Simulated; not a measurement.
**Simulated STM of Ir(211)**

Aim: Tersoff-Hamann images and vacuum spectra of Ir(211).

Calculated with an electronic-structure code; plane-wave DFT, PBE-D3(BJ), built-in PAW, in the first sound run; inputs show where later runs differ.

Most raw output is cut from this account.

### 1. Set-up

The cell holds 12 atoms: 12 Ir. Its edges and angles: a = 2.715 Å, b = 6.651 Å, c = 25.622 Å, α = 90.0°, β = 90.0°, γ = 90.0°. Vacuum lies along c.

### 2. Relaxation

The structure is relaxed first, because levels and dipoles at a surface follow the positions of the outer atoms.

The input, input.yaml:

```yaml
crystal:
  lattice:
    - [2.71529004, 0.0, 0.0]
    - [0.0, 6.6510751, 0.0]
    - [0.0, 0.0, 25.6222038946]
  atoms:
    - { symbol: Ir, position: [0.5, 0.0, 0.3317435157] }
    - { symbol: Ir, position: [0.0, 0.66666667, 0.3623356038] }
    - { symbol: Ir, position: [0.5, 0.33333333, 0.3929276918] }
    - { symbol: Ir, position: [0.0, 0.0, 0.4235197799] }
    - { symbol: Ir, position: [0.5, 0.66666667, 0.4541118679] }
    - { symbol: Ir, position: [0.0, 0.33333333, 0.484703956] }
    - { symbol: Ir, position: [0.5, 0.0, 0.515296044] }
    - { symbol: Ir, position: [0.0, 0.66666667, 0.5458881321] }
    - { symbol: Ir, position: [0.5, 0.33333333, 0.5764802201] }
    - { symbol: Ir, position: [0.0, 0.0, 0.6070723082] }
    - { symbol: Ir, position: [0.5, 0.66666667, 0.6376643962] }
    - { symbol: Ir, position: [0.0, 0.33333333, 0.6682564843] }
kpoints:
  mp_grid: { grid: [10, 4, 1] }
hamiltonian:
  xc: pbe
  dispersion: d3bj
scf:
  occupations: { method: fermi_dirac, width: 0.1 }
  convergence: { dr2_threshold: 1.0e-08 }
efield:
  axis: 3
  dipole_correction: true
  ramp_position: 0.97
  ramp_width: 0.06
relax:
  f_tol: 0.015
  max_steps: 90
  constraints: [{ sites: [0, 1, 2, 3] }]
output:
  write_potential: true
  write_density: true
  volumetric_format: npy
```

On the command line:

```console
> dft run input.yaml --threads 4 --pin off --max-ram 6144MiB --backend cpu --events-out ev --progress --plain --runs-dir out
```

The job ended after 1.9 min (4 threads of AMD EPYC 7R13 (Zen 3), shared host; peak memory 1.7 GiB).

Step by step:

```tsv
step	energy less that of the first step (eV)	largest force component (eV/Å)
1	0.0000	1.1872
2	-0.1067	0.9472
3	-0.1260	0.5217
4	-0.1512	0.0748
5	-0.1518	0.0120
```

The run keeps the 2 symmetry operations that it works with, so distortions that break them were not tested.

The atoms that moved most (Å):

```tsv
atom	dx	dy	dz	length
Ir12	0.000	0.054	-0.143	0.153
Ir11	0.000	-0.011	-0.082	0.083
Ir10	0.000	-0.025	0.065	0.070
Ir8	0.000	0.010	-0.059	0.060
Ir9	0.000	-0.028	-0.043	0.052
Ir5	0.000	-0.030	-0.011	0.032
Ir6	0.000	-0.029	-0.009	0.030
Ir7	0.000	-0.003	-0.004	0.005
```

This step gave:

| Property | Result |
| --- | --- |
| energy at zero smearing | -143224.0439 eV |
| work function, upper face | 5.281 eV |
| dipole along the normal | -0.001913 e·Å |

The relaxation took 5 steps and lowered the energy by 0.15 eV; the largest force on the free atoms ends at 0.012 eV/Å.

The work function of the upper face is 5.28 eV.

### 3. Band densities for the images

This step: plane-wave DFT, PBE-D3(BJ), built-in PAW; Tersoff-Hamann images.

In the Tersoff-Hamann model the current follows the density of the states between the Fermi level and the bias, at the tip's place. That density is a faint tail, so the mesh is dense, empty bands are added and converged tightly, and narrow windows give the spectrum.

The input, input.yaml:

```yaml
crystal:
  lattice:
    - [2.71529004, 0.0, 0.0]
    - [0.0, 6.6510751, 0.0]
    - [0.0, 0.0, 25.6222038946]
  atoms:
    - { symbol: Ir, position: [0.5, 0.0, 0.3317435157] }
    - { symbol: Ir, position: [0.0, 0.66666667, 0.3623356038] }
    - { symbol: Ir, position: [0.5, 0.33333333, 0.3929276918] }
    - { symbol: Ir, position: [0.0, 0.0, 0.4235197799] }
    - { symbol: Ir, position: [0.5, 0.6621602719, 0.4536686751] }
    - { symbol: Ir, position: [0.0, 0.3289991364, 0.4843520939] }
    - { symbol: Ir, position: [0.5, -0.00043648, 0.5151358673] }
    - { symbol: Ir, position: [0.0, 0.668121397, 0.5435693725] }
    - { symbol: Ir, position: [0.5, 0.3291112517, 0.5747933119] }
    - { symbol: Ir, position: [0.0, -0.003784866, 0.6096071779] }
    - { symbol: Ir, position: [0.5, 0.6650615944, 0.6344654177] }
    - { symbol: Ir, position: [0.0, 0.3414816946, 0.6626750796] }
kpoints:
  mp_grid: { grid: [22, 10, 1] }
hamiltonian:
  xc: pbe
  dispersion: d3bj
scf:
  occupations: { method: fermi_dirac, width: 0.05 }
  convergence: { dr2_threshold: 1.0e-09 }
  n_extra_bands: 25
efield:
  axis: 3
  dipole_correction: true
  ramp_position: 0.97
  ramp_width: 0.06
output:
  band_densities:
    - { e_range: [-0.1, 0] }
    - { e_range: [-0.5, 0] }
    - { e_range: [-1.0, 0] }
    - { e_range: [0, 0.1] }
    - { e_range: [0, 0.5] }
    - { e_range: [0, 1.0] }
    - { e_range: [-2.0, -1.8] }
    - { e_range: [-1.8, -1.6] }
    - { e_range: [-1.6, -1.4] }
    - { e_range: [-1.4, -1.2] }
    - { e_range: [-1.2, -1.0] }
    - { e_range: [-1.0, -0.8] }
    - { e_range: [-0.8, -0.6] }
    - { e_range: [-0.6, -0.4] }
    - { e_range: [-0.4, -0.2] }
    - { e_range: [-0.2, 0.0] }
    - { e_range: [0.0, 0.2] }
    - { e_range: [0.2, 0.4] }
    - { e_range: [0.4, 0.6] }
    - { e_range: [0.6, 0.8] }
    - { e_range: [0.8, 1.0] }
    - { e_range: [1.0, 1.2] }
    - { e_range: [1.2, 1.4] }
    - { e_range: [1.4, 1.6] }
    - { e_range: [1.6, 1.8] }
    - { e_range: [1.8, 2.0] }
  band_residual_tolerance: 0.0001
  dos: { projected: true, e_range: [-5, 4] }
  write_potential: true
  write_density: true
  volumetric_format: npy
```

Elapsed: 3.3 min, on 4 threads; peak memory 4.4 GiB.

Numbers from this step:

* energy at zero smearing: -143224.0151 eV
* work function, upper face: 5.282 eV
* dipole along the normal: -0.001699 e·Å
* decay constant at -0.1 V: 1.265 Å⁻¹
* decay constant at -0.5 V: 1.272 Å⁻¹
* decay constant at -1 V: 1.293 Å⁻¹
* decay constant at +0.1 V: 1.214 Å⁻¹
* decay constant at +0.5 V: 1.226 Å⁻¹
* decay constant at +1 V: 1.184 Å⁻¹

Tip height over the top atom over a1 and a2. Constant current at the density 1.346e-04 e/Å^3, sample bias +0.1 V.

Ten even steps from '0' (1.60 Å) to '9' (2.91 Å):
```
11111111000001111111
00000000000000000000
00000000000000000000
00000000111110000000
00001111111111111000
00111112222222111110
11111222222222221111
11122222222222222211
22222333333333332222
44444444444444444444
66665555555555555666
77777777766677777777
88888888888888888888
99999998888888999999
99999999999999999999
99999999999999999999
99999999999999999999
99999999999999999999
88888888888888888888
77777777777777777777
66666665555555666666
44444444333334444444
22222221111111222222
```
Columns: a1 from 0 to 0.95; rows upwards: a2 from 0 to 0.978.

Tip height over the top atom over a1 and a2. Constant current at the density 1.076e-05 e/Å^3, sample bias +0.5 V.

Values in Å, 12 rows by 16 columns, each cell a mean:
```
3.55 3.55 3.55 3.55 3.55 3.55 3.55 3.54 3.54 3.54 3.55 3.55 3.55 3.55 3.55 3.55
3.38 3.38 3.39 3.39 3.40 3.40 3.40 3.41 3.41 3.41 3.40 3.40 3.39 3.39 3.39 3.38
3.43 3.44 3.44 3.44 3.45 3.46 3.46 3.46 3.46 3.46 3.46 3.46 3.45 3.44 3.44 3.43
3.62 3.62 3.62 3.62 3.62 3.62 3.62 3.62 3.62 3.62 3.62 3.62 3.62 3.62 3.62 3.62
3.85 3.85 3.84 3.84 3.84 3.83 3.83 3.83 3.83 3.83 3.83 3.83 3.84 3.84 3.84 3.85
4.05 4.05 4.05 4.04 4.04 4.03 4.03 4.03 4.02 4.03 4.03 4.03 4.04 4.05 4.05 4.05
4.20 4.20 4.20 4.19 4.19 4.18 4.18 4.17 4.17 4.17 4.18 4.18 4.19 4.19 4.20 4.20
4.27 4.27 4.27 4.27 4.26 4.26 4.25 4.25 4.25 4.25 4.25 4.26 4.26 4.27 4.27 4.27
4.27 4.27 4.27 4.26 4.26 4.25 4.25 4.25 4.25 4.25 4.25 4.25 4.26 4.26 4.27 4.27
4.19 4.18 4.18 4.18 4.17 4.17 4.17 4.17 4.16 4.17 4.17 4.17 4.18 4.18 4.18 4.19
4.02 4.02 4.01 4.01 4.01 4.00 4.00 4.00 4.00 4.00 4.00 4.00 4.01 4.01 4.02 4.02
3.77 3.77 3.77 3.76 3.76 3.75 3.75 3.75 3.75 3.75 3.75 3.76 3.76 3.76 3.77 3.77
```
Columns: a1 from 0 to 0.95; rows upwards: a2 from 0 to 0.978.

Tip height over the top atom over a1 and a2. Constant current at the density 2.018e-06 e/Å^3, sample bias -0.1 V.

Ten even steps from '0' (3.38 Å) to '9' (4.27 Å):
```
22222222222222222222
11111000000000001111
00000000000000000000
00000000000000000000
00000000000000000000
11111111111111111111
22222222223222222222
44444444444444444444
55555555555555555555
66666666666666666666
77777777777777777777
88888888888888888888
99999999999999999999
99999999999999999999
99999999999999999999
99999999999999999999
99999999999999999999
99999999999999999999
88888888888888888888
77777777777777777777
66666666666666666666
55554444444444444555
33333333333333333333
```
Columns: a1 from 0 to 0.95; rows upwards: a2 from 0 to 0.978.

Tip height over the top atom over a1 and a2. Constant current at the density 1.806e-05 e/Å^3, sample bias -1 V.

Ten even steps from '_' (3.39 Å) to '@' (4.25 Å):
```
::::::::::::::::::::::::::::::::::::::::
________________________________________
________________________________________
________________________________________
________________..........______________
::::::::::::::::::::::::::::::::::::::::
----------------------------------------
========================================
++++++++++++++++++++++++++++++++++++++++
########################################
%%%%%%%%%%%%%%%%%%%%%%%%%%%%%%%%%%%%%%%%
%%%%%%%%%%%%%%%%%%%%%%%%%%%%%%%%%%%%%%%%
@@@@@@@@@@@@@@@@@@@@@@@@@@@@@@@@@@@@@@@@
@@@@@@@@@@@@@@@@@@@@@@@@@@@@@@@@@@@@@@@@
@@@@@@@@@@@@@@@@@@@@@@@@@@@@@@@@@@@@@@@@
@@@@@@@@@@@@@@@@@@@@@@@@@@@@@@@@@@@@@@@@
@@@@@@@@@@@@@@@@@@@@@@@@@@@@@@@@@@@@@@@@
@@@@@@@@@@@@@@@@@@@@@@@@@@@@@@@@@@@@@@@@
%%%%%%%%%%%%%%%%%%%%%%%%%%%%%%%%%%%%%%%%
########################################
****************************************
========================================
--------------::::::::::::::------------
```
Columns: a1 from 0 to 0.95; rows upwards: a2 from 0 to 0.978.

Density over a1 and a2. Constant height 4 Å over the top atom, sample bias -0.1 V.

Values in units of 1e-6 e/Å³, 12 rows by 16 columns, each cell a mean:
```
0.7 0.7 0.7 0.7 0.7 0.7 0.7 0.7 0.7 0.7 0.7 0.7 0.7 0.7 0.7 0.7
0.5 0.5 0.5 0.5 0.5 0.5 0.5 0.5 0.5 0.5 0.5 0.5 0.5 0.5 0.5 0.5
0.6 0.6 0.6 0.6 0.6 0.6 0.6 0.6 0.6 0.6 0.6 0.6 0.6 0.6 0.6 0.6
0.9 0.9 0.9 0.9 0.9 0.9 0.9 0.9 0.9 0.9 0.9 0.9 0.9 0.9 0.9 0.9
1.5 1.5 1.5 1.5 1.5 1.5 1.5 1.5 1.5 1.5 1.5 1.5 1.5 1.5 1.5 1.5
2.4 2.4 2.4 2.4 2.4 2.4 2.4 2.4 2.4 2.4 2.4 2.4 2.4 2.4 2.4 2.4
3.4 3.4 3.4 3.3 3.3 3.3 3.3 3.3 3.3 3.3 3.3 3.3 3.3 3.3 3.4 3.4
4.0 4.0 4.0 4.0 3.9 3.9 3.9 3.9 3.9 3.9 3.9 3.9 3.9 4.0 4.0 4.0
3.9 3.9 3.9 3.9 3.8 3.8 3.8 3.8 3.7 3.8 3.8 3.8 3.8 3.9 3.9 3.9
3.1 3.1 3.1 3.1 3.0 3.0 3.0 3.0 3.0 3.0 3.0 3.0 3.0 3.1 3.1 3.1
2.0 2.0 2.0 2.0 2.0 2.0 1.9 1.9 1.9 1.9 1.9 2.0 2.0 2.0 2.0 2.0
1.1 1.1 1.1 1.1 1.1 1.1 1.1 1.1 1.1 1.1 1.1 1.1 1.1 1.1 1.1 1.1
```
Columns: a1 from 0 to 0.95; rows upwards: a2 from 0 to 0.978.

The local density of states 4 A over the top atom by energy, zero at the Fermi level; values in e/(Å³ eV):

```tsv
energy (eV)	mean over the cell	over Ir (atom 12)
-1.90	4.8e-6	6.9e-6
-1.70	4.0e-6	5.9e-6
-1.50	4.0e-6	7.1e-6
-1.30	6.6e-6	1.1e-5
-1.10	8.5e-6	1.6e-5
-0.90	1.1e-5	2.1e-5
-0.70	1.4e-5	2.7e-5
-0.50	2.3e-5	4.7e-5
-0.30	2.0e-5	4.0e-5
-0.10	2.2e-5	4.4e-5
-0.05	2.0e-5	4.1e-5
0.05	3.8e-5	8.0e-5
0.10	2.5e-5	5.4e-5
0.30	1.9e-5	3.9e-5
0.50	3.2e-5	6.9e-5
0.70	3.3e-5	7.4e-5
0.90	3.6e-5	7.4e-5
1.10	2.4e-5	4.8e-5
1.30	2.5e-5	4.7e-5
1.50	3.9e-5	7.3e-5
1.70	6.2e-5	1.1e-4
1.90	5.3e-5	9.4e-5
```

States from 0 to 0.1 eV. Table of planar mean of the window's density by height over the top atom:

```tsv
height over the top atom (Å)	planar mean of the window's density (e/Å³)
1.50	0.00121
1.75	7.2e-4
2.00	4.2e-4
2.25	2.4e-4
2.50	1.3e-4
2.75	7.6e-5
3.00	4.2e-5
3.25	2.3e-5
3.50	1.3e-5
3.75	7.1e-6
4.00	3.8e-6
4.25	2.1e-6
4.50	1.1e-6
4.75	6.1e-7
5.00	3.3e-7
5.25	1.8e-7
5.50	9.6e-8
5.75	5.2e-8
6.00	2.8e-8
6.25	1.5e-8
6.50	8.1e-9
6.75	4.4e-9
7.00	2.4e-9
```

Projected DOS per atom over height of the atomic layer and energy from the Fermi level. Layers: Ir Ir Ir Ir Ir Ir Ir Ir Ir Ir Ir Ir from below.

Ten even steps from '0' (0.18 states/eV) to '9' (2.03 states/eV), each cell a mean:
```
000000000000
000000000000
000000000000
000000000000
000000000000
000000000001
333222223333
555667666555
765666766566
755433344556
965433334558
975443344668
664343443555
955344443557
956443444669
755333333557
885333343678
788666765888
679679876866
455555654654
454454564554
454555555464
```
Columns: height of the atomic layer (Å) from 8.5 to 17.0 (not evenly spaced); rows upwards: energy from the Fermi level (eV) from -4.97 to 3.92.

Band density in the cb plane at fractional x = 0.000, with atoms of Ir within 0.2 Å of it.

Values in units of 1e-2 Å⁻³, 10 rows by 16 columns, each cell a mean:
```
0.0 0.2 0.2 0.2 1.7 2.2 0.1 0.1 0.3 2.6 1.9 0.3 0.0 0.0 0.0 0.0
0.0 0.1 0.2 0.4 0.3 0.3 0.0 0.3 0.4 0.5 0.3 0.1 0.0 0.0 0.0 0.0
0.0 0.1 1.2 2.6 1.0 0.1 0.1 1.8 1.8 0.1 0.1 0.1 0.0 0.0 0.0 0.0
0.0 0.1 2.3 3.3 1.2 0.2 0.1 1.5 2.4 0.2 0.2 0.1 0.0 0.0 0.0 0.0
0.0 0.1 0.8 0.9 0.2 0.1 0.1 0.6 0.8 0.1 0.1 0.3 0.1 0.0 0.0 0.0
0.0 0.0 0.1 0.1 0.1 0.3 1.2 0.4 0.1 0.1 2.5 2.5 0.6 0.0 0.0 0.0
0.0 0.0 0.1 0.1 0.1 0.6 2.5 1.1 0.1 0.1 3.9 4.5 1.1 0.1 0.0 0.0
0.0 0.1 0.1 0.1 0.1 0.3 1.4 0.7 0.1 0.1 1.3 2.6 0.8 0.0 0.0 0.0
0.0 0.2 0.2 0.1 0.7 0.7 0.2 0.1 0.1 0.7 0.6 0.5 0.2 0.0 0.0 0.0
0.0 0.3 0.3 0.3 2.5 2.4 0.1 0.1 0.4 3.2 2.5 0.4 0.1 0.0 0.0 0.0
```
Columns run along c (16.0 Å, from fractional 0.23 to 0.86 of the cell), rows up along b (6.7 Å). Atoms in or near the plane, at fractional coordinates: Ir at (0.36, 0.67), Ir at (0.42, 0.00), Ir at (0.48, 0.33), Ir at (0.54, 0.67), Ir at (0.61, 0.00), Ir at (0.66, 0.34).

Band density in the cb plane at fractional x = 0.000, with atoms of Ir within 0.2 Å of it.

Ten steps, logarithmic in the rise over the least value, from '0' (0.00 Å⁻³) to '9' (0.35 Å⁻³), each cell a mean:
```
01123333223677885212221268888753100000000000
00123332212466764111111246776532100000000000
00112222233334432001233334543221100000000000
00012245556521111112456542221111100000000000
00012357878741122114677752112222110000000000
00012468889851122214777753223322110000000000
00012468888851222113677763223322211000000000
00001356777631122112566653112222221100000000
00001234444320112222334431001334432100000000
00000122221111124554311121025776653210000000
00000011112221247776410122147998864210000000
00000001122221247776521222148998875310000000
00000111122221136777521222137989975310000000
00011111112211135666421122125778864210000000
00112232211223333444210122322345653210000000
00123333212455553122210135664444432100000000
01123443323677764111221257777643221000000000
01123443324687875112221368888753210000000000
```
Columns run along c (16.0 Å, from fractional 0.23 to 0.86 of the cell), rows up along b (6.7 Å). Atoms in or near the plane, at fractional coordinates: Ir at (0.36, 0.67), Ir at (0.42, 0.00), Ir at (0.48, 0.33), Ir at (0.54, 0.67), Ir at (0.61, 0.00), Ir at (0.66, 0.34).

Band density in the cb plane at fractional x = 0.000, with atoms of Ir within 0.2 Å of it.

Values in Å⁻³, 10 rows by 16 columns, each cell a mean:
```
0.00 0.03 0.03 0.02 0.16 0.24 0.02 0.01 0.03 0.25 0.24 0.02 0.00 0.00 0.00 0.00
0.00 0.01 0.03 0.04 0.04 0.04 0.01 0.03 0.04 0.06 0.03 0.01 0.00 0.00 0.00 0.00
0.00 0.01 0.16 0.31 0.09 0.01 0.01 0.16 0.18 0.02 0.02 0.01 0.00 0.00 0.00 0.00
0.00 0.01 0.19 0.38 0.14 0.02 0.01 0.16 0.22 0.03 0.03 0.02 0.01 0.00 0.00 0.00
0.00 0.01 0.07 0.12 0.04 0.01 0.01 0.06 0.08 0.01 0.01 0.03 0.02 0.00 0.00 0.00
0.00 0.00 0.01 0.01 0.01 0.03 0.14 0.04 0.01 0.01 0.25 0.24 0.06 0.00 0.00 0.00
0.00 0.00 0.01 0.02 0.02 0.05 0.22 0.09 0.02 0.02 0.37 0.45 0.11 0.01 0.00 0.00
0.00 0.01 0.01 0.01 0.01 0.03 0.15 0.07 0.01 0.01 0.13 0.26 0.08 0.00 0.00 0.00
0.00 0.02 0.03 0.01 0.08 0.07 0.02 0.01 0.01 0.09 0.06 0.05 0.02 0.00 0.00 0.00
0.01 0.03 0.05 0.03 0.25 0.22 0.01 0.02 0.05 0.36 0.23 0.03 0.00 0.00 0.00 0.00
```
Columns run along c (16.0 Å, from fractional 0.23 to 0.86 of the cell), rows up along b (6.7 Å). Atoms in or near the plane, at fractional coordinates: Ir at (0.36, 0.67), Ir at (0.42, 0.00), Ir at (0.48, 0.33), Ir at (0.54, 0.67), Ir at (0.61, 0.00), Ir at (0.66, 0.34).

By hand: a state at energy E under a flat barrier decays with κ = 0.512 √(barrier in eV) Å⁻¹. For the window at +0.1 V the mean barrier is 5.28 − (+0.05) = 5.23 eV, so κ = 1.17 Å⁻¹ for states at the zone centre; the fit gives 1.21 Å⁻¹. It is larger, as for states with momentum along the surface, which decay faster.

Over the biases and setpoints the corrugation runs from 0.86 to 1.3 Å.

### 4. Another functional: hamiltonian.xc = "lda"

This step: plane-wave DFT, LDA, built-in PAW; Tersoff-Hamann images, but for the change named below.

The geometry is kept and the functional is LDA; other changes against the main runs: but for the change named below files and no dispersion term, which doesn't act on the electrons.

input.yaml, the sections that differ from step 3:

```yaml
hamiltonian:
  xc: lda
output:
  band_densities: [{ e_range: [-0.5, 0] }, { e_range: [0, 0.5] }]
  write_potential: true
  write_density: true
  volumetric_format: npy
# crystal, kpoints, scf, efield: as in step 3
```

Wall time 2.5 min (4 threads); peak memory 4.4 GiB.

Numbers from this step:

- energy at zero smearing: -139952.8260 eV
- work function, upper face: 5.637 eV
- dipole along the normal: -0.001726 e·Å
- decay constant at -0.5 V: 1.316 Å⁻¹
- decay constant at +0.5 V: 1.278 Å⁻¹

Tip height over the top atom over a1 and a2. Constant current at the density 3.799e-04 e/Å^3, sample bias +0.5 V.

Ten even steps from '_' (1.60 Å) to '@' (2.90 Å):
```
..............______________............
________________________________________
______________..............____________
______..........::::::::::..........____
........::::::::::::--::::::::::::......
..::::::::::------------------::::::::::
::::::::--------------------------::::::
--------------==============------------
========================================
++++++++++++++++++++++++++++++++++++++++
########**************************######
%%%%%%%%##########################%%%%%%
@@@@@@%%%%%%%%%%%%%%%%%%%%%%%%%%%%%%@@@@
@@@@@@@@@@@@@@%%%%%%%%%%%%%%@@@@@@@@@@@@
@@@@@@@@@@@@@@@@@@@@@@@@@@@@@@@@@@@@@@@@
@@@@@@@@@@@@@@@@@@@@@@@@@@@@@@@@@@@@@@@@
@@@@@@@@@@@@@@@@@@@@@@@@@@@@@@@@@@@@@@@@
@@@@@@@@@@%%%%%%%%%%%%%%%%%%%%%%@@@@@@@@
%%%%%%%%%%%%%%%%##########%%%%%%%%%%%%%%
##############**************############
******++++++++++++++++++++++++++++++****
==========----------------------========
::::::::::::..................::::::::::
```
Columns: a1 from 0 to 0.95; rows upwards: a2 from 0 to 0.978.

The work function comes to 5.64 eV, +0.36 eV from the first level.

(Part 1 of 2 ends here.)

[Logs are printed without paths, hosts, clocks, repeated set-up lines and the standing remarks that a program may print on its own settings, such as how far it seeks lower states.]

[Hosts, paths, dates, database ids (printed as entryN), source tags and the programs' standing remarks are cut or masked in the printed files.]
